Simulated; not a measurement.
# Al2InSb2As (zincblende [001] superlattice): band gap by G0W0 on PBEsol, part 3 of 3

How far does one-shot GW move the PBEsol gap of Al2InSb2As (zincblende [001] superlattice)?

PBEsol, then G0W0 on it, plane waves, PAW. Known limits of the many-body steps: finite bands, screening cutoff and k mesh; no spin-orbit coupling in G0W0; d shells not analysed; large ε∞ on the G0W0 mesh.

So far. Step 2 (The PBEsol band structure): Over mesh and path the gap is 0.568 eV, direct, at k = Γ. Step 3 (The quasiparticle correction): Over 12 of 18 irreducible mesh points the G0W0 gap is 1.174 eV, direct, at k = Γ. The PBEsol gap of this run on the mesh is 0.565 eV. The two states that bound the G0W0 gap lie that far apart at the start, so the correction of the gap is 1.174 − 0.565 = +0.609 eV. The start of this run differs from the step before in mesh (6×6×2 and 4×4×2).

## 4. Spin-orbit coupling

This run has two-component orbitals with spin-orbit coupling.

This step: DFT, PBEsol with spin-orbit coupling, plane waves, PAW; PAW set soft_1.

File input.yaml:

```yaml
crystal:
  lattice:
    - [4.3461366241, 0.0, 0.0]
    - [0.0, 4.3295074233, 0.0]
    - [0.0, 0.0, 18.3449029213]
  atoms:
    - { symbol: In, position: [0.0, 0.0, 0.0484018923] }
    - { symbol: As, position: [0.5, 0.0, 0.1303453711] }
    - { symbol: In, position: [0.5, 0.5, 0.2128418106] }
    - { symbol: As, position: [0.0, 0.5, 0.2957213601] }
    - { symbol: Al, position: [0.0, 0.0, 0.3660373664] }
    - { symbol: Sb, position: [0.5, 0.0, 0.4495942021] }
    - { symbol: Al, position: [0.5, 0.5, 0.5336805127] }
    - { symbol: Sb, position: [0.0, 0.5, 0.6176473286] }
    - { symbol: Al, position: [0.0, 0.0, 0.7019290415] }
    - { symbol: Sb, position: [0.5, 0.0, 0.7858660113] }
    - { symbol: Al, position: [0.5, 0.5, 0.8703319099] }
    - { symbol: Sb, position: [0.0, 0.5, 0.9532408047] }
kpoints:
  mp_grid: { grid: [6, 6, 2] }
  band_path:
    path:
      - [0.0, 0.0, 0.0]
      - [0.5, 0.0, 0.0]
      - [0.5, 0.5, 0.0]
      - [0.0, 0.5, 0.0]
      - [0.0, 0.0, 0.5]
      - [0.5, 0.0, 0.5]
      - [0.5, 0.5, 0.5]
      - [0.0, 0.5, 0.5]
    npoints: 1
hamiltonian:
  xc: pbesol
  pseudopotentials: { kind: paw_fr, paw: { folder: soft_1 }, xc_functional: pbe }
scf:
  occupations: { method: fermi_dirac, width: 0.02 }
  n_extra_bands: 16
magnetization:
  noncollinear: true
  spin_orbit: true
output:
  eigenvalues: true
  write_density: true
  write_potential: true
  elf: true
  volumetric_format: npy
```

Launch:

```
> dft run input.yaml --threads 3 --pin off --max-ram 92160MiB --backend cuda --events-out ev --progress --plain --runs-dir out --devices 1 --max-vram 13GiB
```

Numbers of over 12 decimals in the logs are rounded to 6 here.

Log:

```text
[...]
GPUs: using 1 of 1 available (devices: 1).
[...]
non-collinear run that drives no moment, with spin-orbit: no starting moment large enough to seed its density (crystal.atoms[].spin), no starting occupations that ask for one, no magnetisation constraint and no magnetic field, so the semilocal B_xc is pinned to zero
[...]
GPU FFT provider: cuFFT
GPU libraries: cuBLAS 13.8.2, cuFFT 12.4.0, cuSOLVER 12.3.4
Crystal: 12 atoms, lattice volume = 345.189 Å³
Basis set: ecut = 420 eV, 6761 PW (Γ)
Bands: 144, of which v1, the nominal top of the filled ones, is band 128 counted from 1 (127 counted from 0)
Symmetry: 4 space group operations + 4 with time reversal
[...]
k-points: 32 of 72
Projection manifold: j_resolved (fully-relativistic pseudo-atomic orbitals)
[...]
GPU buffer pool allocated for 112500 grid points (all kernels)
[...]
SCF iter   1: F=—  HF=-48423.832049 eV  |F-HF|=—  |Δ(HF+E_count)|=         —  Δρ=2.79e-2  dr2=4.76e0  dr2_m=0.00e0 (ungated)  ethr=3.10e-3  |M|=0.00e0 ∫|m|=0.00e0 μB  |m|>n=0.0e0 m-floor=0.0e0 τ_xc=0.0e0  β_m=0.30  ⟨swp⟩=7.3  Hψ=23801  notcnv=0  defer=12
[...]
spin=Noncollinear: Resta preconditioning applied to the charge; magnetization (m_x, m_y, m_z) channels mix plain (no charge-response kernel on spin).
SCF iter   2: F=—  HF=-48423.376311 eV  |F-HF|=—  |Δ(HF+E_count)|=   4.56e-1  Δρ=2.11e-2  dr2=1.64e0  dr2_m=0.00e0 (ungated)  ethr=3.10e-3  |M|=0.00e0 ∫|m|=0.00e0 μB  |m|>n=0.0e0 m-floor=0.0e0 τ_xc=0.0e0  β_m=0.56  ⟨swp⟩=1.6  Hψ=5504  notcnv=0  defer=125
[...]
SCF iter  10: F=-48423.033633 eV  HF=-48423.033633 eV  |F-HF|=2.49e-8  |Δ(HF+E_count)|=   2.75e-7  Δρ=2.48e-6  dr2=3.41e-8  dr2_m=0.00e0 (ungated)  ethr=7.81e-11  |M|=0.00e0 ∫|m|=0.00e0 μB  |m|>n=0.0e0 m-floor=0.0e0 τ_xc=0.0e0  ⟨swp⟩=11.8  Hψ=19349  notcnv=0
SCF 1 converged in 10 iterations: F = -48423.033633 eV  dr2 = 3.41e-8
[...]
SCF converged after 10 iterations
Magnetization: |M| = 0.0000 μB,  M = (+0.0000, +0.0000, +0.0000) μB
Absolute magnetization: 0.0000 μB (∫|m|)
  site 0: m = (+0.0000, +0.0000, +0.0000) μB, |m| = 0.0000 μB  (R = 1.09 Å)
  site 1: m = (+0.0000, +0.0000, +0.0000) μB, |m| = 0.0000 μB  (R = 1.09 Å)
  site 2: m = (+0.0000, +0.0000, +0.0000) μB, |m| = 0.0000 μB  (R = 1.09 Å)
  site 3: m = (+0.0000, +0.0000, +0.0000) μB, |m| = 0.0000 μB  (R = 1.04 Å)
  site 4: m = (+0.0000, +0.0000, +0.0000) μB, |m| = 0.0000 μB  (R = 1.04 Å)
  site 5: m = (+0.0000, +0.0000, +0.0000) μB, |m| = 0.0000 μB  (R = 1.10 Å)
  site 6: m = (+0.0000, +0.0000, +0.0000) μB, |m| = 0.0000 μB  (R = 1.10 Å)
  site 7: m = (+0.0000, +0.0000, +0.0000) μB, |m| = 0.0000 μB  (R = 1.10 Å)
  site 8: m = (+0.0000, +0.0000, +0.0000) μB, |m| = 0.0000 μB  (R = 1.10 Å)
  site 9: m = (+0.0000, +0.0000, +0.0000) μB, |m| = 0.0000 μB  (R = 1.10 Å)
  site 10: m = (+0.0000, +0.0000, +0.0000) μB, |m| = 0.0000 μB  (R = 1.09 Å)
  site 11: m = (+0.0000, +0.0000, +0.0000) μB, |m| = 0.0000 μB  (R = 1.09 Å)
Free energy (F): -48423.033633 eV
[...]
Internal energy: -48423.033633 eV  (E = F + TS)
E sigma→0 (E₀):  -48423.033633 eV
Entropy (-TS):   -0.000000 eV (-0.000 meV/atom)
Fermi energy:    7.045959 eV
[...]
--- Band table (eV; the first three rows and the last of 32) ---
  k-point 0: bands = [... 124 lower, 6.6969, 6.6969, 6.8299, 6.8299, 7.2620, 7.2620, 7.6383, 7.6383, ... 12 higher]
  k-point 1: bands = [... 124 lower, 6.3839, 6.3839, 6.6613, 6.6613, 7.6108, 7.6108, 7.7534, 7.7534, ... 12 higher]
  k-point 2: bands = [... 124 lower, 6.0596, 6.0671, 6.4970, 6.5107, 7.9667, 7.9668, 8.0295, 8.0373, ... 12 higher]
  k-point 31: bands = [... 124 lower, 4.3001, 4.3001, 4.3216, 4.3216, 8.1302, 8.1302, 8.1510, 8.1510, ... 12 higher]
```

Elapsed: 20 s, on 1 × NVIDIA H100 80GB HBM3 (shared by 6 runs) with 3 threads of AMD EPYC 7R13 (Zen 3), shared host; peak memory 2.3 GiB; 33 s of CPU time.

Numbers from this step:

```
gap                  : 0.4320 eV
valence top at       : Γ
conduction bottom at : Γ
least direct gap     : 0.4320 eV
```

Over mesh and listed points the gap is 0.432 eV, direct, at k = Γ. PBEsol+SOC against PBEsol: 0.432 − 0.568 = −0.136 eV, with the same mesh, set of files (read in its fully relativistic form for the spin-orbit run) and cutoff, and both edges at the same k points. The spin-orbit run sees mesh and listed points alone, so its gap is an upper bound: the coupling can move an edge off these points, the more so as this crystal has no centre of inversion, and the change over the zone, its sign included where it is small, is not known.

## 5. Side by side

Each gap is the least one over the points named; times are wall times on shared hosts, not benchmarks. A G0W0 time includes the run's own self-consistent start. Runs with listed points see these and the mesh alone, so an edge that moves elsewhere is missed. Rows marked * are further runs, not shown as steps, whose inputs differ from the G0W0 step on the same start in the columns given; solver thresholds can differ too.

```
       level   mesh       files, cutoff  bands summed, screening                            points  gap (eV)  valence top  conduction bottom  least direct gap (eV)     time
      PBEsol  6×6×2  soft_1 PAW, 420 eV                        -                     mesh and path     0.568            Γ                  Γ                  0.568     16 s
  PBEsol+SOC  6×6×2  soft_1 PAW, 420 eV                        -            mesh and listed points     0.432            Γ                  Γ                  0.432     20 s
G0W0@PBEsol*  4×4×2  soft_1 PAW, 420 eV               428, 60 eV  12 of 18 irreducible mesh points     1.173            Γ                  Γ                  1.173     83 s
 G0W0@PBEsol  4×4×2  soft_1 PAW, 420 eV             1503, 150 eV  12 of 18 irreducible mesh points     1.174            Γ                  Γ                  1.174  4.7 min
```

## 6. Outcome

* PBEsol gap over mesh and path: 0.568 eV, direct, at k = Γ
* G0W0@PBEsol gap over 12 of 18 irreducible mesh points: 1.174 eV, direct, at k = Γ
* PBEsol+SOC gap over mesh and listed points: 0.432 eV
* GW settings: 4×4×2 mesh, 1439 empty bands, screening to 150 eV, PAW set soft_1 files
* known limits: finite bands, screening cutoff and k mesh; no spin-orbit coupling in G0W0; d shells not analysed; large ε∞ on the G0W0 mesh

What this shows: Over 12 of 18 irreducible mesh points the G0W0 gap is 1.174 eV, direct, at k = Γ. The PBEsol gap of this run on the mesh is 0.565 eV. The two states that bound the G0W0 gap lie that far apart at the start, so the correction of the gap is 1.174 − 0.565 = +0.609 eV. The valence state moves by 6.233 − 6.697 = −0.464 eV and the conduction state by 7.407 − 7.262 = +0.145 eV, on the run's own scale; with 428 bands the edge states move by −0.088 and +0.520 eV, so the split between the edges depends on the bands and cutoff. Both edges that PBEsol shows over mesh and path lie at k points where levels were corrected. Levels at other points were not corrected, so a lower G0W0 gap elsewhere in the zone is not ruled out. From 428 bands and 60 eV to 1503 bands and 150 eV the gap moves by 1.174 − 1.173 = +0.001 eV; bands and screening cutoff rise together, so their parts are not told apart. Two runs can't test a law of convergence, so the limit is not known. PBEsol+SOC against PBEsol: 0.432 − 0.568 = −0.136 eV, with the same mesh, set of files (read in its fully relativistic form for the spin-orbit run) and cutoff, and both edges at the same k points. The spin-orbit run sees mesh and listed points alone, so its gap is an upper bound: the coupling can move an edge off these points, the more so as this crystal has no centre of inversion, and the change over the zone, its sign included where it is small, is not known. What spin-orbit coupling does to the G0W0 levels was not computed, so no sum with the G0W0 gap is formed. For the G0W0 step: the program marks 3 of the 96 corrected levels as in doubt (Σc rises), neither edge state among them. The G0W0 runs are scalar-relativistic. One-shot GW is known to converge slowly in bands for compounds with shallow d shells. The cell holds In; the filling of the d shell and its place against the gap were not analysed here. The largest eigenvalue of the RPA ε∞ is large: 29 in G0W0@PBEsol (4×4×2, 1503 bands) and 29 in G0W0@PBEsol (4×4×2, 428 bands). A coarse mesh can overstate it where a direct gap is narrow; the runs shown don't test that. No pair of G0W0 runs that differ in the mesh alone is shown (4×4×2 is a supercell whose nearest images lie 17 Å apart), so the error from the mesh is not known here. G0W0 is shown with one set of atomic data (soft_1 PAW), so the error from the files is not known here.

[Paths, hosts, dates, memory and timing lines, banners, echoed tables and standing remarks are left out of the program output.]

[Logs are printed without paths, hosts, clocks, repeated set-up lines and the standing remarks that a program may print on its own settings, such as how far it seeks lower states.]

[Runs of the session that timed out or met a known fault of the program may be left out.]

[Cells called generated may have been cut or substituted from an entry of the Crystallography Open Database or the Materials Project.]

[Hosts, paths, dates, database ids (printed as entryN), source tags and the programs' standing remarks are cut or masked in the printed files.]

[Where an RPA ε∞ is given, it is that of the G0W0 mesh and is not shown converged in it. Names of k-points follow the symmetry that the program found, which can be lower than the space group named. Band edges on a path are those of the sampled points; other points can move an edge, and change direct to indirect where valleys lie close.]

[Hybrid gaps are those of their k-mesh and are not shown converged in it.]
